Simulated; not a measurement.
**Simulated STM of V(110)-(2x2)-F, top site**

Wanted: filled- and empty-state images of V(110)-(2x2)-F, top site.

Method: plane-wave DFT, PBE, built-in PAW, in the first sound run; inputs show where later runs differ.

### 1. The structure

The cell holds 17 atoms: 16 V and 1 F. Cell: a = 5.231 Å, b = 5.231 Å, c = 25.548 Å, α = 90.0°, β = 90.0°, γ = 70.5°. Vacuum lies along c.

### 2. Relaxation

The structure is relaxed first, because levels and dipoles at a surface follow the positions of the outer atoms.

File input.yaml:

```yaml
crystal:
  lattice:
    - [5.2307934389, 0.0, 0.0]
    - [1.743597813, 4.9316393488, 0.0]
    - [0.0, 0.0, 25.5479756333]
  atoms:
    - { symbol: V, position: [0.0, 0.0, 0.3327073785] }
    - { symbol: V, position: [0.0, 0.5, 0.3327073785] }
    - { symbol: V, position: [0.5, 0.0, 0.3327073785] }
    - { symbol: V, position: [0.5, 0.5, 0.3327073785] }
    - { symbol: V, position: [0.25, 0.25, 0.416293746] }
    - { symbol: V, position: [0.25, 0.75, 0.416293746] }
    - { symbol: V, position: [0.75, 0.25, 0.416293746] }
    - { symbol: V, position: [0.75, 0.75, 0.416293746] }
    - { symbol: V, position: [0.0, 0.0, 0.4998801135] }
    - { symbol: V, position: [0.0, 0.5, 0.4998801135] }
    - { symbol: V, position: [0.5, 0.0, 0.4998801135] }
    - { symbol: V, position: [0.5, 0.5, 0.4998801135] }
    - { symbol: V, position: [0.25, 0.25, 0.5834664809] }
    - { symbol: V, position: [0.25, 0.75, 0.5834664809] }
    - { symbol: V, position: [0.75, 0.25, 0.5834664809] }
    - { symbol: V, position: [0.75, 0.75, 0.5834664809] }
    - { symbol: F, position: [0.25, 0.25, 0.6672926215] }
kpoints:
  mp_grid: { grid: [6, 6, 1] }
hamiltonian:
  xc: pbe
scf:
  occupations: { method: fermi_dirac, width: 0.1 }
  convergence: { dr2_threshold: 1.0e-08 }
efield:
  axis: 3
  dipole_correction: true
  ramp_position: 0.97
  ramp_width: 0.06
relax:
  f_tol: 0.015
  max_steps: 90
  constraints: [{ sites: [0, 1, 2, 3, 4, 5, 6, 7] }]
output:
  write_potential: true
  write_density: true
  volumetric_format: npy
```

Started as:

```sh
dft run input.yaml --threads 4 --pin off --max-ram 6144MiB --backend cpu --events-out ev --progress --plain --runs-dir out
```

Numbers of over 12 decimals in the logs are rounded to 6 here.

The log of the run:

```text
Engine: dft, x86_64-unknown-linux-gnu
Pseudopotentials: kind: paw
Pseudopotential: V, paw, valence charge 13, recommended cutoff 420 eV (normal), V.paw
Pseudopotential: F, paw, valence charge 7, recommended cutoff 420 eV (normal), F.paw
Functional definition: PBE
  parameter kappa = 0.804
  parameter beta = 0.066725
  exchange = pbe_x(kappa = kappa, mu = beta*pi^2/3)
  correlation = pbe_c(beta = beta)
Crystal: 17 atoms, lattice volume = 659.045 Å³
Basis set: ecut = 420 eV, 12837 PW (Γ), exchange–correlation on 72×72×360 points (8 copies of the dense FFT grid, shifted against one another)
Bands: 129, of which v1, the nominal top of the filled ones, is band 108 counted from 1 (107 counted from 0)
Symmetry: 4 space group operations
Space group: Cmm2 (ITA 35), of the structure as read, at distance tolerance 8.7e-5 Å
k-points: 13 of 36
Non-local potential: V, projectors of the file, l = 0: 3, l = 1: 2, l = 2: 3, l = 3: 1
Non-local potential: F, projectors of the file, l = 0: 2, l = 1: 2, l = 2: 1
PAW form: soft (Blöchl's): semilocal exchange-correlation on the pseudo side does not see the compensation charge
PAW one-centre angular grid: V, 590 points (default); XC on 64 Gauss nodes
PAW one-centre angular grid: F, 110 points (default); XC on 64 Gauss nodes
Initial density: superposition of atomic densities (neutral atoms: chi_scale 0, normalization atom), corrected by the library's trained network
Initial wavefunctions: pseudopotential atomic-orbital guess
Functional: x = pbe(κ = 0.804, μ = 0.219515), c = pbe(β = 0.066725)
SCF iter   1: F=—  HF=-47399.840424 eV  |F-HF|=—  |Δ(HF+E_count)|=         —  Δρ=1.23e-2  dr2=1.15e1  ethr=1.77e-3  p=-0.201 e·Å  D=-5.53e-2 V/Å  ΔV_dip=1.41 eV  dr2_dipole=2.43e0  V_vac-E_F(+/−)=6.31/4.90 eV  ⟨swp⟩=9.8  Hψ=7918  notcnv=0  defer=1
efield: sawtooth ramp at fractional position 0.9700 (set: `efield.ramp_position`, or a place that a band, a saddle search or an elastic batch's reference lends), width 0.0600; the density the first Hamiltonian is built on has a dipole p = -0.201 e·Å; the dipole correction subtracts the counter field D = -5.53e-2 V/Å, which shifts the + side's vacuum level by +1.41 eV against the − side's; the planar-averaged density in the ramp window peaks in size at 3.7e-5 e/Å³
preconditioner: auto → LDOS  [metal: Δε(μ)=0.001 eV  Ē_g=2.727 eV  σ=0.100 eV  W_gap=0.00  n_scr=118 (ndim 8)  ℏωp=13.3 eV  f_vac=0.584  D(μ)=29.12/eV (n_scr^D=254)  β→1.0]
SCF iter   2: F=—  HF=-47399.668388 eV  |F-HF|=—  |Δ(HF+E_count)|=   1.72e-1  Δρ=4.43e-3  dr2=3.61e-1  ethr=1.77e-3  p=-0.219 e·Å  D=-6.01e-2 V/Å  ΔV_dip=1.53 eV  dr2_dipole=9.16e-3  V_vac-E_F(+/−)=6.25/4.71 eV  ⟨swp⟩=2.7  Hψ=2453  notcnv=0
SCF iter   3: F=—  HF=-47399.652223 eV  |F-HF|=—  |Δ(HF+E_count)|=   1.62e-2  Δρ=2.82e-3  dr2=1.12e-1  ethr=1.68e-4  p=-0.214 e·Å  D=-5.87e-2 V/Å  ΔV_dip=1.50 eV  dr2_dipole=9.24e-3  V_vac-E_F(+/−)=6.29/4.79 eV  ⟨swp⟩=3.7  Hψ=3712  notcnv=0
SCF iter   4: F=—  HF=-47399.639672 eV  |F-HF|=—  |Δ(HF+E_count)|=   1.26e-2  Δρ=6.54e-4  dr2=1.34e-2  ethr=5.21e-5  p=-0.211 e·Å  D=-5.78e-2 V/Å  ΔV_dip=1.48 eV  dr2_dipole=1.84e-3  V_vac-E_F(+/−)=6.24/4.76 eV  ⟨swp⟩=2.0  Hψ=2327  notcnv=0
SCF iter   5: F=—  HF=-47399.640488 eV  |F-HF|=—  |Δ(HF+E_count)|=   8.16e-4  Δρ=3.25e-4  dr2=1.23e-3  ethr=6.23e-6  p=-0.203 e·Å  D=-5.58e-2 V/Å  ΔV_dip=1.43 eV  dr2_dipole=1.50e-4  V_vac-E_F(+/−)=6.19/4.76 eV  ⟨swp⟩=2.0  Hψ=2211  notcnv=0
SCF iter   6: F=—  HF=-47399.640475 eV  |F-HF|=—  |Δ(HF+E_count)|=   1.39e-5  Δρ=8.12e-5  dr2=7.72e-5  ethr=5.70e-7  p=-0.202 e·Å  D=-5.55e-2 V/Å  ΔV_dip=1.42 eV  dr2_dipole=6.34e-6  V_vac-E_F(+/−)=6.18/4.76 eV  ⟨swp⟩=2.2  Hψ=2315  notcnv=0
SCF iter   7: F=—  HF=-47399.640384 eV  |F-HF|=—  |Δ(HF+E_count)|=   9.09e-5  Δρ=4.34e-5  dr2=1.86e-5  ethr=3.59e-8  p=-0.201 e·Å  D=-5.51e-2 V/Å  ΔV_dip=1.41 eV  dr2_dipole=7.70e-10  V_vac-E_F(+/−)=6.17/4.77 eV  ⟨swp⟩=3.1  Hψ=3291  notcnv=0
SCF iter   8: F=—  HF=-47399.640398 eV  |F-HF|=—  |Δ(HF+E_count)|=   1.41e-5  Δρ=1.13e-5  dr2=1.80e-6  ethr=8.63e-9  p=-0.200 e·Å  D=-5.49e-2 V/Å  ΔV_dip=1.40 eV  dr2_dipole=8.13e-8  V_vac-E_F(+/−)=6.17/4.77 eV  ⟨swp⟩=2.5  Hψ=2353  notcnv=0
SCF iter   9: F=—  HF=-47399.640507 eV  |F-HF|=—  |Δ(HF+E_count)|=   1.09e-4  Δρ=5.63e-6  dr2=4.22e-7  ethr=8.38e-10  p=-0.200 e·Å  D=-5.49e-2 V/Å  ΔV_dip=1.40 eV  dr2_dipole=6.20e-8  V_vac-E_F(+/−)=6.17/4.77 eV  ⟨swp⟩=3.2  Hψ=3363  notcnv=0
SCF iter  10: F=—  HF=-47399.640507 eV  |F-HF|=—  |Δ(HF+E_count)|=   1.54e-7  Δρ=2.09e-6  dr2=3.02e-8  ethr=1.96e-10  p=-0.200 e·Å  D=-5.49e-2 V/Å  ΔV_dip=1.40 eV  dr2_dipole=1.66e-10  V_vac-E_F(+/−)=6.17/4.77 eV  ⟨swp⟩=2.2  Hψ=2451  notcnv=0
SCF iter  11: F=-47399.640507 eV  HF=-47399.640507 eV  |F-HF|=1.70e-8  |Δ(HF+E_count)|=   1.29e-7  Δρ=6.80e-7  dr2=5.17e-9  ethr=4.65e-12  p=-0.200 e·Å  D=-5.49e-2 V/Å  ΔV_dip=1.40 eV  dr2_dipole=3.46e-10  V_vac-E_F(+/−)=6.17/4.77 eV  ⟨swp⟩=10.8  Hψ=11384  notcnv=0
SCF 1 converged in 11 iterations: F = -47399.640507 eV  dr2 = 5.17e-9
  greatest PAW one-centre occupation: 1.000 electrons in one spin orbital (limit 2), on the V atom at site 6 (counted from 0), in its partial waves of l = 0
relax step   1: F+E_penalty+E_count = -47399.64050713 eV  Δ(F+E_penalty+E_count) = +0.000e0 eV  max|allowed force component| = 2.750e0 eV/Å  Δτ_max = 0.0000 Å  (11 SCF iters, accepted)
Initial density: handed on by an earlier stage of this run
Initial wavefunctions: those handed on with the density
iter 1 solved again at ethr=1.90e-3 eV; its pass at ethr=3.10e-3 eV (dr2=4.09e0 eV) is discarded
SCF iter   1: F=—  HF=-47400.517447 eV  |F-HF|=—  |Δ(HF+E_count)|=         —  Δρ=1.06e-2  dr2=3.54e0  ethr=1.90e-3  p=-0.200 e·Å  D=-5.49e-2 V/Å  ΔV_dip=1.40 eV  dr2_dipole=3.13e-1  V_vac-E_F(+/−)=6.18/4.78 eV  ⟨swp⟩=1.4  Hψ=5546  notcnv=0
efield: sawtooth ramp at fractional position 0.9700 (set: `efield.ramp_position`, or a place that a band, a saddle search or an elastic batch's reference lends), width 0.0600; the density the first Hamiltonian is built on has a dipole p = -0.200 e·Å; the dipole correction subtracts the counter field D = -5.49e-2 V/Å, which shifts the + side's vacuum level by +1.40 eV against the − side's; the planar-averaged density in the ramp window peaks in size at 4.2e-6 e/Å³
preconditioner: auto → LDOS  [metal: Δε(μ)=0.004 eV  Ē_g=2.830 eV  σ=0.100 eV  W_gap=0.01  n_scr=118 (ndim 8)  ℏωp=13.3 eV  f_vac=0.589  D(μ)=28.93/eV (n_scr^D=254)  β→1.0]
[...]
preconditioner: auto → LDOS  [metal: Δε(μ)=0.035 eV  Ē_g=2.972 eV  σ=0.100 eV  W_gap=0.09  n_scr=118 (ndim 8)  ℏωp=13.3 eV  f_vac=0.592  D(μ)=25.89/eV (n_scr^D=224)  β→1.0]
SCF iter   2: F=—  HF=-47400.734781 eV  |F-HF|=—  |Δ(HF+E_count)|=   3.10e-1  Δρ=5.70e-3  dr2=6.19e-1  ethr=3.10e-3  p=-0.064 e·Å  D=-1.76e-2 V/Å  ΔV_dip=0.45 eV  dr2_dipole=4.63e-5  V_vac-E_F(+/−)=5.21/4.76 eV  ⟨swp⟩=1.8  Hψ=2029  notcnv=0
SCF iter   3: F=—  HF=-47400.726871 eV  |F-HF|=—  |Δ(HF+E_count)|=   7.91e-3  Δρ=2.59e-3  dr2=9.82e-2  ethr=2.88e-4  p=-0.083 e·Å  D=-2.29e-2 V/Å  ΔV_dip=0.59 eV  dr2_dipole=5.59e-3  V_vac-E_F(+/−)=5.36/4.78 eV  ⟨swp⟩=2.2  Hψ=2512  notcnv=0
SCF iter   4: F=—  HF=-47400.719786 eV  |F-HF|=—  |Δ(HF+E_count)|=   7.08e-3  Δρ=6.31e-4  dr2=5.15e-3  ethr=4.57e-5  p=-0.081 e·Å  D=-2.22e-2 V/Å  ΔV_dip=0.57 eV  dr2_dipole=2.04e-4  V_vac-E_F(+/−)=5.35/4.78 eV  ⟨swp⟩=2.4  Hψ=2510  notcnv=0
SCF iter   5: F=—  HF=-47400.719367 eV  |F-HF|=—  |Δ(HF+E_count)|=   4.19e-4  Δρ=1.70e-4  dr2=7.08e-4  ethr=2.39e-6  p=-0.082 e·Å  D=-2.26e-2 V/Å  ΔV_dip=0.58 eV  dr2_dipole=1.01e-4  V_vac-E_F(+/−)=5.36/4.78 eV  ⟨swp⟩=3.0  Hψ=2699  notcnv=0
SCF iter   6: F=—  HF=-47400.719446 eV  |F-HF|=—  |Δ(HF+E_count)|=   7.80e-5  Δρ=6.68e-5  dr2=5.05e-5  ethr=3.29e-7  p=-0.083 e·Å  D=-2.28e-2 V/Å  ΔV_dip=0.58 eV  dr2_dipole=1.56e-7  V_vac-E_F(+/−)=5.37/4.78 eV  ⟨swp⟩=2.1  Hψ=2301  notcnv=0
SCF iter   7: F=—  HF=-47400.719196 eV  |F-HF|=—  |Δ(HF+E_count)|=   2.50e-4  Δρ=3.27e-5  dr2=1.10e-5  ethr=2.35e-8  p=-0.084 e·Å  D=-2.30e-2 V/Å  ΔV_dip=0.59 eV  dr2_dipole=1.35e-6  V_vac-E_F(+/−)=5.37/4.78 eV  ⟨swp⟩=2.8  Hψ=3206  notcnv=0
SCF iter   8: F=—  HF=-47400.719276 eV  |F-HF|=—  |Δ(HF+E_count)|=   8.01e-5  Δρ=9.19e-6  dr2=1.40e-6  ethr=5.10e-9  p=-0.084 e·Å  D=-2.31e-2 V/Å  ΔV_dip=0.59 eV  dr2_dipole=3.60e-7  V_vac-E_F(+/−)=5.37/4.78 eV  ⟨swp⟩=2.1  Hψ=2331  notcnv=0
SCF iter   9: F=—  HF=-47400.719277 eV  |F-HF|=—  |Δ(HF+E_count)|=   8.78e-7  Δρ=2.94e-6  dr2=1.22e-7  ethr=6.53e-10  p=-0.084 e·Å  D=-2.31e-2 V/Å  ΔV_dip=0.59 eV  dr2_dipole=2.91e-8  V_vac-E_F(+/−)=5.37/4.78 eV  ⟨swp⟩=2.0  Hψ=2316  notcnv=0
SCF iter  10: F=—  HF=-47400.719277 eV  |F-HF|=—  |Δ(HF+E_count)|=   1.46e-7  Δρ=1.35e-6  dr2=1.39e-8  ethr=5.66e-11  p=-0.084 e·Å  D=-2.31e-2 V/Å  ΔV_dip=0.59 eV  dr2_dipole=9.12e-11  V_vac-E_F(+/−)=5.37/4.78 eV  ⟨swp⟩=2.4  Hψ=2386  notcnv=0
SCF iter  11: F=-47400.719277 eV  HF=-47400.719277 eV  |F-HF|=1.40e-8  |Δ(HF+E_count)|=   6.12e-8  Δρ=3.25e-7  dr2=9.09e-10  ethr=4.65e-12  p=-0.084 e·Å  D=-2.31e-2 V/Å  ΔV_dip=0.59 eV  dr2_dipole=2.64e-11  V_vac-E_F(+/−)=5.38/4.78 eV  ⟨swp⟩=9.9  Hψ=10760  notcnv=0
SCF 6 converged in 11 iterations: F = -47400.719277 eV  dr2 = 9.09e-10
relax step   6: F+E_penalty+E_count = -47400.71927686 eV  Δ(F+E_penalty+E_count) = -1.131e-2 eV  max|allowed force component| = 7.080e-3 eV/Å  Δτ_max = 0.0422 Å  (11 SCF iters, accepted)
NSCF: frozen V_eff on 13 k-points
the band table was solved once a step of the walk had ended and its energy, with any forces and stress, was formed, with the checks that follow a solve (7726 applications of the Hamiltonian). They found nothing against the state; the energy, forces and stress were not computed again (output.eigenvalues in the input reference)
WARN: The output density's exchange-correlation potential varies sharply where the density is thin. Do not read a vacuum level from v_tot or v_xc, or from such a field of the output density. On a cell that repeats whose density bears no net charge and no dipole along the vacuum's axis use v_es (v_loc + v_h of the components); under efield.dipole_correction with no amplitude use v_es + v_field, which holds any externa [...]
SCF converged after 11 iterations
Free energy (F): -47400.719277 eV
Harris-Foulkes:  -47400.719277 eV  (|F-HF|=1.40e-8)
Internal energy: -47399.828403 eV  (E = F + TS)
E sigma→0 (E₀):  -47400.273840 eV
Entropy (-TS):   -0.890874 eV (-52.404 meV/atom)
Fermi energy:    2.310970 eV
Dipole field:    D = -0.023129 V/Å  (p = -0.084239 e·Å, saw-weighted, corrected)
Work function:   Φ+ = 5.3750 eV   Φ− = 4.7841 eV
Levels:          The Fermi level and band energies are counted from a zero that moves with the ramp; work functions are not
--- Per-component energies (eV) ---
  E_band       = -5350.649560
  E_kinetic    = 5570.187421
  E_local      = -319038.902683  (includes V_loc(G=0)·N_el)
  E_nonlocal   = -644.260964
  E_hartree    = 157367.626288
  E_xc         = -2154.912853
  E_vxc        = -2731.800142  (∫ρ·V_xc dr)
  E_paw        = -18007.919001  (= ΣΔE_a)
  E_vpaw       = -3236.397836  (= ΣTr[D̂ρ^β])
  E_aug_tail   = 0.006306  (compensation charges beyond the density's cutoff)
  E_efield     = 0.000974  (sawtooth field / dipole correction)
  E_vefield    = -4.738777  (∫n·V_field dr)
  E_ewald      = 129508.346109
  E_smearing   = -0.890874  (= −TS)
  E_closure    = -0.000000  (closes the sum)
  Σ components = -47400.719277   (vs F -47400.719277, Δ=0.00e0)
--- Forces (eV/Å), atoms counted from 1 ---
  atom   1  V      0.04014237     0.02838494     0.55321029
  atom   2  V     -0.03239224     0.04580954     0.55961472
  atom   3  V      0.03239224    -0.04580954     0.55961472
  atom   4  V     -0.04014237    -0.02838494     0.55321029
  atom   5  V     -0.00000000     0.00000000    -0.36256161
  atom   6  V     -0.00000000     0.00000000    -0.55819094
  atom   7  V     -0.00000000     0.00000000    -0.55819094
  atom   8  V     -0.00000000     0.00000000    -0.75673865
  atom   9  V     -0.00681980    -0.00482233    -0.00302792
  atom  10  V      0.00023845    -0.00033722    -0.00033113
  atom  11  V     -0.00023845     0.00033722    -0.00033113
  atom  12  V      0.00681980     0.00482233    -0.00302792
  atom  13  V      0.00000000     0.00000000     0.00707965
  atom  14  V      0.00000000     0.00000000     0.00513416
  atom  15  V     -0.00000000    -0.00000000     0.00513416
  atom  16  V      0.00000000     0.00000000     0.00220350
  atom  17  F     -0.00000000     0.00000000    -0.00285966
  max |Σ_I F_I| component: 5.84e-5 eV/Å
--- Band table (eV; the first three rows and the last of 13) ---
  k-point 0: bands = [... 104 lower, 2.3459, 2.5425, 2.5632, 2.6808, 2.7621, 2.8999, 3.3408, 3.3508, ... 17 higher]
  k-point 1: bands = [... 104 lower, 2.2495, 2.3720, 2.5187, 2.5448, 2.7393, 2.8831, 2.9277, 3.0140, ... 17 higher]
  k-point 2: bands = [... 104 lower, 2.0686, 2.1205, 2.1885, 2.2657, 2.2996, 2.3591, 2.3772, 2.5030, ... 17 higher]
  k-point 12: bands = [... 104 lower, 2.2668, 2.4072, 2.4235, 2.5162, 2.5193, 2.5243, 2.5679, 2.5756, ... 17 higher]
--- Relaxed structure (6 steps of the walk, 5 accepted, 0 SCFs on fresh bases) ---
  F+E_penalty+E_count = -47400.71927686 eV   max|allowed force component| = 7.080e-3 eV/Å
  atoms:
    - { symbol: V, position: [0.0, 0.0, 0.332707] }
    - { symbol: V, position: [0.0, 0.500000, 0.332707] }
    - { symbol: V, position: [0.500000, 0, 0.332707] }
    - { symbol: V, position: [0.5, 0.500000, 0.332707] }
    - { symbol: V, position: [0.25, 0.250000, 0.416294] }
    - { symbol: V, position: [0.250000, 0.750000, 0.416294] }
    - { symbol: V, position: [0.75, 0.250000, 0.416294] }
    - { symbol: V, position: [0.750000, 0.750000, 0.416294] }
    - { symbol: V, position: [0.00239339, 0.00239339, 0.497977] }
    - { symbol: V, position: [-0.00450314, 0.504503, 0.498842] }
    - { symbol: V, position: [0.504503, -0.00450314, 0.498842] }
    - { symbol: V, position: [0.497607, 0.497607, 0.497977] }
    - { symbol: V, position: [0.25, 0.250000, 0.588836] }
    - { symbol: V, position: [0.250000, 0.750000, 0.573137] }
    - { symbol: V, position: [0.75, 0.250000, 0.573137] }
    - { symbol: V, position: [0.750000, 0.750000, 0.572889] }
    - { symbol: F, position: [0.25, 0.250000, 0.658255] }
```

Elapsed: 2.1 min, on 4 threads of Intel Xeon 6975P-C (Granite Rapids), shared host; peak memory 2.2 GiB; 8 min of CPU time.

This run has no spin polarisation although its electron count is odd.

The steps of the relaxation:

```csv
step,energy less that of the first step (eV),largest force component (eV/Å)
1,0.0000,2.7497
2,-0.7183,2.2803
3,-0.7703,4.6373
4,-1.0675,0.1504
5,-1.0139,0.3536
6,-1.0788,0.0071
```

Relaxation step 5 was tried and not accepted.

Forces are held to the 4 operations that the run works with; a distortion that breaks them can't arise in this run.

The atoms that moved most (Å):

```csv
atom,dx,dy,dz,length
V16,0.000,0.000,-0.270,0.270
V14,0.000,0.000,-0.264,0.264
V15,0.000,0.000,-0.264,0.264
F17,0.000,0.000,-0.231,0.231
V13,0.000,0.000,0.137,0.137
V12,-0.017,-0.012,-0.049,0.053
V9,0.017,0.012,-0.049,0.053
V11,0.016,-0.022,-0.027,0.038
```

This step gave:

```
energy at zero smearing        : -47400.2738 eV
work function, upper face      : 5.375 eV
work function, lower face      : 4.784 eV
dipole along the normal        : -0.08424 e·Å
step between the vacuum levels : 0.5909 eV
```

The relaxation took 6 steps and lowered the energy by 1.1 eV; the largest force on the free atoms ends at 0.0071 eV/Å.

The work function of the upper face is 5.37 eV.

(Continued in part 2 of 3.)

[Logs are printed without paths, hosts, clocks, repeated set-up lines and the standing remarks that a program may print on its own settings, such as how far it seeks lower states.]

[Hosts, paths, dates, database ids (printed as entryN), source tags and the programs' standing remarks are cut or masked in the printed files.]
